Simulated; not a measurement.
**What do other settings change for wurtzite SiC, size series (200 atoms)?**

The cell holds 200 atoms: 100 Si and 100 C. Cell: a = 15.380 Å, b = 15.380 Å, c = 10.096 Å, α = 90.0°, β = 90.0°, γ = 120.0°. It derives from SiC (wurtzite), repeated 5×5×2. Wurtzite SiC (a = 3.076 Å, c = 5.048 Å), 5 x 5 x 2 conventional cells; every coordinate displaced by a Gaussian of 0.08 Å.

Geometry: as built.

Reference run: Kohn-Sham DFT, PBE, PAW (set soft_2), plane waves, cutoff 420 eV, Γ point, gaussian smearing of 0.025 eV.

* r.m.s. force component: 2.455 eV/Å
* pressure: 9.444 GPa
* gap (highest filled to lowest empty level): 1.65 eV
* SCF cycles: 8
* time: 39 s on 4 threads of Intel Xeon at 2.60GHz (Ice Lake), shared host

Q: Estimate how much each variant changes the results, and its time and memory.
- functional r2SCAN (500 eV)
- functional LDA
- functional PBEsol

Differences are against the plane-wave reference (Kohn-Sham DFT, PBE, PAW (set soft_2), plane waves), whose r.m.s. force component is 2.46 eV/Å. Times are for 4 threads of Intel Xeon at 2.60GHz (Ice Lake), shared host. The reference's time includes grids, which some other runs skip.

```
                       run  Δ force, r.m.s. (meV/Å)  share of r.m.s. force (%)  Δ pressure (GPa)  Δ gap (eV)  cycles  time  host memory (GiB)
                 reference                        -                          -                 -           -       8  39 s                3.3
functional r2SCAN (500 eV)                     89.3                       3.64             -3.37       0.312       8  77 s                6.6
            functional LDA                     63.7                       2.60             -7.72     -0.0772       8  35 s                3.1
         functional PBEsol                     18.7                      0.762             -3.45      -0.102       8  37 s                3.4
```

Among the changes of functional, dispersion, potentials or spin set against this reference, functional r2SCAN (500 eV) moves the forces most, by 89 meV/Å r.m.s. (3.6 %). 

[Logs are printed without paths, hosts, clocks, repeated set-up lines and the standing remarks that a program may print on its own settings, such as how far it seeks lower states.]

[Hosts, paths, dates, database ids (printed as entryN), source tags and the programs' standing remarks are cut or masked in the printed files.]
